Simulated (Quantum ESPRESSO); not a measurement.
# Bands by layer and vacuum level of the (110) face of zinc-blende AlP (18-atom slab), part 2 of 2

Aim: the bands that angle-resolved photoemission would see on the (110) face of zinc-blende AlP (18-atom slab), and the vacuum level.

Quantum ESPRESSO 7.5; DFT, PBEsol, plane waves, ultrasoft GBRV pseudopotentials, scalar-relativistic.

So far, gap on the k-mesh (eV): step 3 (self-consistent run) 1.06.

### 6. Bands by layer

The bands are solved at chosen points on the fixed potential, and their plane-wave coefficients give each state's share by layer.

Contents of bands.in:

```
&control
  calculation = 'bands'
  prefix = 'pes'
  outdir = './tmp'
  pseudo_dir = './pp'
  verbosity = 'high'
/
&system
  ibrav = 0
  nat = 18
  ntyp = 2
  ecutwfc = 40.0
  ecutrho = 200.0
  occupations = 'smearing'
  nbnd = 57
  smearing = 'fd'
  degauss = 0.00147
/
&electrons
  conv_thr = 1.1e-07
  mixing_beta = 0.3
  electron_maxstep = 120
  mixing_mode = 'local-TF'
  diago_full_acc = .true.
/
ATOMIC_SPECIES
P 30.9738 p_pbesol_v1.5.uspp.F.UPF
Al 26.9815 al_pbesol_v1.uspp.F.UPF
CELL_PARAMETERS angstrom
 3.862924300 0.000000000 0.000000000
 0.000000000 5.463001620 0.000000000
 0.000000000 0.000000000 29.751698280
ATOMIC_POSITIONS crystal
P 0.500000000 0.271004150 0.765542460
Al 0.000000000 0.068575640 0.744029740
Al 0.500000000 0.492875960 0.697703710
P 1.000000000 0.742356120 0.694550970
Al 0.000000000 -0.000597590 0.629555590
P 0.500000000 0.252321250 0.630560830
Al 0.500000000 0.500000000 0.564919390
P 1.000000000 0.750000000 0.564919390
Al 0.000000000 0.000000000 0.500000000
P 0.500000000 0.250000000 0.500000000
Al 0.500000000 0.500000000 0.435080610
P 1.000000000 0.750000000 0.435080610
Al 0.000000000 -0.000597590 0.370444410
P 0.500000000 0.252321250 0.369439170
Al 0.500000000 0.492875960 0.302296290
P 1.000000000 0.742356120 0.305449030
Al 0.000000000 0.068575640 0.255970260
P 0.500000000 0.271004150 0.234457540
K_POINTS crystal
36
 0.50000000 0.00000000 0.00000000 1
 0.45000000 0.00000000 0.00000000 1
 0.40000000 0.00000000 0.00000000 1
 0.35000000 0.00000000 0.00000000 1
 0.30000000 0.00000000 0.00000000 1
 0.25000000 0.00000000 0.00000000 1
 ! [... 28 more points ...]
 0.50000000 0.12500000 0.00000000 1
 0.50000000 0.06250000 0.00000000 1
```

The run is started by

```sh
$ OMP_NUM_THREADS=1 mpirun -n 4 pw.x -nk 4 -in bands.in > bands.out
```

Elapsed: 8 min, on 4 MPI ranks of Arm Neoverse V2, shared host; 32 min of CPU time.

A(k,E), total over k along the path and E. Zero: valence-band maximum.

Values in eV⁻¹, 12 rows by 16 columns, each cell a mean:
```
3.9 4.0 5.3 7.1 7.3 6.4 6.5 7.4 8.2 7.9 5.8 6.9 7.7 5.2 4.2 4.0
4.4 5.3 6.0 5.7 4.4 5.3 5.7 5.7 6.1 5.3 5.5 5.2 5.1 5.6 5.1 4.4
4.4 3.9 3.2 2.8 3.6 3.5 4.0 4.1 3.1 1.9 2.0 2.3 2.4 3.1 3.8 4.3
2.5 2.0 0.8 1.0 1.9 1.7 1.1 0.7 0.6 0.4 0.4 0.5 0.7 1.2 2.2 2.5
1.0 0.7 0.7 1.1 2.2 1.8 1.2 1.0 0.9 0.8 0.7 0.7 0.7 0.7 0.8 1.0
2.8 3.0 3.8 5.8 6.4 6.9 7.8 8.3 7.4 6.0 4.9 4.2 4.0 3.4 3.0 2.8
6.0 6.3 6.1 5.6 5.5 5.8 6.6 7.2 8.0 6.4 5.5 5.5 5.3 5.9 5.9 5.9
6.5 5.6 6.3 5.6 4.3 4.3 3.5 2.4 2.4 4.2 4.6 4.4 5.1 5.9 7.0 7.0
2.7 4.7 4.3 3.4 3.3 2.4 1.9 2.4 2.6 3.5 2.9 2.7 2.3 1.7 1.3 1.8
5.7 4.4 3.5 2.8 2.7 3.1 3.2 2.6 2.6 3.4 5.7 4.8 3.9 4.4 5.8 6.1
1.7 1.3 1.1 1.4 1.5 1.3 1.5 1.8 1.7 1.4 1.3 3.2 4.1 3.6 2.2 1.7
0.2 0.2 0.2 0.2 0.2 0.2 0.2 0.2 0.2 0.2 0.2 0.3 0.4 0.4 0.3 0.3
```
Columns: k along the path (Å⁻¹) from 0 to 2.78 (not evenly spaced); rows upwards: E (eV) from -7.07 to 4.97.

A(k,E), top over k along the path and E. Zero: valence-band maximum.

Values in eV⁻¹, 12 rows by 16 columns, each cell a mean:
```
0.93 0.97 1.15 1.53 1.49 1.36 1.42 1.59 1.81 1.85 1.35 1.53 1.61 1.05 0.89 0.92
1.01 1.17 1.32 1.24 1.00 1.16 1.26 1.32 1.37 1.05 1.03 1.00 1.04 1.21 1.19 1.01
0.80 0.72 0.77 0.77 0.91 0.90 1.02 1.03 0.84 0.62 0.71 0.74 0.74 0.70 0.65 0.80
0.65 0.59 0.23 0.23 0.45 0.42 0.26 0.18 0.15 0.11 0.12 0.16 0.20 0.42 0.68 0.64
0.30 0.20 0.19 0.27 0.48 0.42 0.30 0.25 0.24 0.23 0.21 0.21 0.21 0.20 0.23 0.31
0.94 0.95 1.03 1.39 1.53 1.63 1.85 2.04 1.84 1.46 1.28 1.14 1.10 1.06 0.99 0.94
1.45 1.39 1.36 1.35 1.34 1.39 1.45 1.41 1.59 1.36 1.11 1.19 1.19 1.23 1.28 1.43
0.91 0.93 1.29 1.24 0.95 0.90 0.72 0.58 0.59 0.88 1.00 0.94 1.06 1.16 1.23 1.02
0.64 1.10 0.97 0.67 0.64 0.53 0.49 0.54 0.57 0.83 0.71 0.49 0.36 0.29 0.28 0.46
1.35 0.98 0.70 0.56 0.53 0.60 0.63 0.58 0.58 0.69 1.10 1.07 0.91 1.05 1.35 1.43
0.26 0.21 0.18 0.22 0.25 0.22 0.23 0.26 0.25 0.22 0.25 0.62 0.81 0.69 0.39 0.27
0.05 0.04 0.04 0.04 0.04 0.04 0.04 0.04 0.04 0.04 0.05 0.07 0.09 0.07 0.06 0.05
```
Columns: k along the path (Å⁻¹) from 0 to 2.78 (not evenly spaced); rows upwards: E (eV) from -7.07 to 4.97.

A(k,E), middle over k along the path and E. Zero: valence-band maximum.

Values in eV⁻¹, 12 rows by 16 columns, each cell a mean:
```
1.35 1.38 1.93 2.52 2.69 2.31 2.33 2.77 3.02 2.61 1.94 2.45 2.79 2.03 1.60 1.38
1.58 1.82 2.14 2.16 1.52 1.89 2.02 2.03 2.25 2.23 2.30 2.13 2.03 2.01 1.72 1.58
1.74 1.62 1.09 0.81 1.17 1.15 1.25 1.30 0.87 0.34 0.35 0.46 0.54 1.16 1.67 1.72
0.79 0.52 0.23 0.31 0.58 0.54 0.34 0.21 0.18 0.13 0.13 0.14 0.15 0.23 0.52 0.80
0.25 0.20 0.22 0.37 0.74 0.61 0.39 0.28 0.25 0.21 0.19 0.18 0.17 0.17 0.19 0.25
0.57 0.69 1.09 1.92 2.08 2.24 2.54 2.62 2.30 1.92 1.44 1.22 1.14 0.81 0.63 0.56
1.91 2.17 2.11 1.91 1.84 1.98 2.36 2.91 3.20 2.34 2.16 2.02 1.95 2.28 2.11 1.91
3.13 2.52 2.48 1.96 1.52 1.66 1.41 0.78 0.73 1.63 1.66 1.60 1.87 2.24 2.96 3.29
0.89 1.60 1.48 1.30 1.29 0.86 0.61 0.94 1.07 1.22 0.95 1.17 1.06 0.74 0.50 0.59
1.86 1.55 1.40 1.16 1.10 1.27 1.19 0.82 0.79 1.19 2.25 1.72 1.29 1.47 1.93 1.98
0.78 0.59 0.49 0.60 0.66 0.60 0.73 0.88 0.88 0.71 0.55 1.27 1.67 1.48 0.96 0.81
0.10 0.09 0.08 0.08 0.08 0.08 0.08 0.09 0.09 0.08 0.09 0.13 0.16 0.13 0.11 0.10
```
Columns: k along the path (Å⁻¹) from 0 to 2.78 (not evenly spaced); rows upwards: E (eV) from -7.07 to 4.97.

Peaks of A(k,E) at the labelled points: for each region the eleven nearest the zero at most, each over 6 % of that point's highest, and the highest may be left out; weight and spread sum the levels within three half widths or 0.3 eV, so near peaks share levels. Peaks of the spectral function, the first 40 of 128 rows:

| point | weight on | E (eV) | A (1/eV) | weight near the peak | rms spread of levels (eV) |
| --- | --- | --- | --- | --- | --- |
| X | total | -4.47 | 8.482 | 7 | 0.158 |
| X | total | -2.15 | 9.133 | 9 | 0.279 |
| X | total | -1.55 | 6.048 | 8 | 0.358 |
| X | total | -0.47 | 3.681 | 2 | 0.063 |
| X | total | 1.15 | 3.287 | 2 | 0.081 |
| X | total | 1.81 | 2.68 | 3 | 0.48 |
| X | total | 2.47 | 5.965 | 5 | 0.19 |
| X | total | 2.79 | 5.122 | 7 | 0.349 |
| X | total | 3.27 | 4.499 | 6 | 0.379 |
| X | total | 3.75 | 4.908 | 6 | 0.37 |
| X | total | 4.19 | 5.157 | 5 | 0.26 |
| X | top | -4.53 | 2.16 | 1.791 | 0.147 |
| X | top | -3.03 | 1.436 | 0.968 | 0.181 |
| X | top | -2.01 | 1.212 | 1.269 | 0.296 |
| X | top | -1.37 | 1.844 | 1.572 | 0.179 |
| X | top | -0.47 | 1.406 | 0.838 | 0.063 |
| X | top | 1.17 | 1.112 | 0.734 | 0.081 |
| X | top | 2.47 | 1.012 | 0.908 | 0.201 |
| X | top | 2.85 | 1.077 | 1.405 | 0.346 |
| X | top | 3.25 | 1.07 | 1.369 | 0.365 |
| X | top | 3.75 | 1.098 | 1.431 | 0.381 |
| X | top | 4.19 | 1.255 | 1.188 | 0.256 |
| X | middle | -4.43 | 2.661 | 2.02 | 0.158 |
| X | middle | -2.65 | 3.356 | 4.469 | 0.269 |
| X | middle | -2.19 | 4.72 | 5.273 | 0.301 |
| X | middle | -1.15 | 1.346 | 1.135 | 0.239 |
| X | middle | 1.11 | 0.722 | 0.36 | 0.073 |
| X | middle | 1.81 | 1.272 | 1.256 | 0.374 |
| X | middle | 2.45 | 2.613 | 1.938 | 0.163 |
| X | middle | 3.33 | 1.575 | 2.038 | 0.38 |
| X | middle | 3.75 | 1.937 | 2.265 | 0.354 |
| X | middle | 4.19 | 1.806 | 1.802 | 0.251 |
| X | middle | 4.83 | 1.293 | 1.467 | 0.357 |
| Γ | total | -4.01 | 2.662 | 3 | 0.431 |
| Γ | total | -3.37 | 5.082 | 3 | 0.068 |
| Γ | total | -2.53 | 5.753 | 5 | 0.254 |
| Γ | total | -1.97 | 6.12 | 8 | 0.389 |
| Γ | total | -1.55 | 6.35 | 7 | 0.292 |
| Γ | total | -0.67 | 6.662 | 8 | 0.356 |
| Γ | total | -0.11 | 8.308 | 7 | 0.217 |

### 7. Results

| Property | Result |
| --- | --- |
| ionisation potential | 5.73 eV |
| electron affinity (Kohn–Sham) | 4.67 eV |

The valence top of the (110) face of zinc-blende AlP (18-atom slab) lies 5.73 eV below the vacuum and the lowest empty level 4.67 eV. Only the strongest levels a point were stored, too few to count surface states. At 21.2 eV the valence spectrum has its highest listed peaks within 10.8 eV at 0.4 eV (P 3p), 1.3 eV (P 3p) and 4.9 eV (P 3p). At 1486.7 eV the valence spectrum has its highest listed peaks within 11.4 eV at 1.4 eV (P 3p), 2.0 eV (P 3p), 2.6 eV (P 3p), 4.9 eV (Al 3s) and 9.5 eV (P 3s). The shell named is the one with most of the intensity, cross sections included, not always the one with most states there. In the main run, from 1486.7 eV towards hard X-rays the P 3s share grows by 19 points, as its cross section falls more slowly with photon energy than those of the shells it gains on. The affinity uses the Kohn–Sham gap, which is too small, so the true affinity is lower and the true ionisation potential usually higher.

[Logs are printed without paths, hosts, clocks, repeated set-up lines and the standing remarks that a program may print on its own settings, such as how far it seeks lower states.]

[Hosts, paths, dates, database ids (printed as entryN), source tags and the programs' standing remarks are cut or masked in the printed files.]

[Maps of the electrostatic potential energy from the unnamed code leave out the sawtooth potential of an applied field or a dipole correction, so their vacuum need not be flat; work functions include it.]
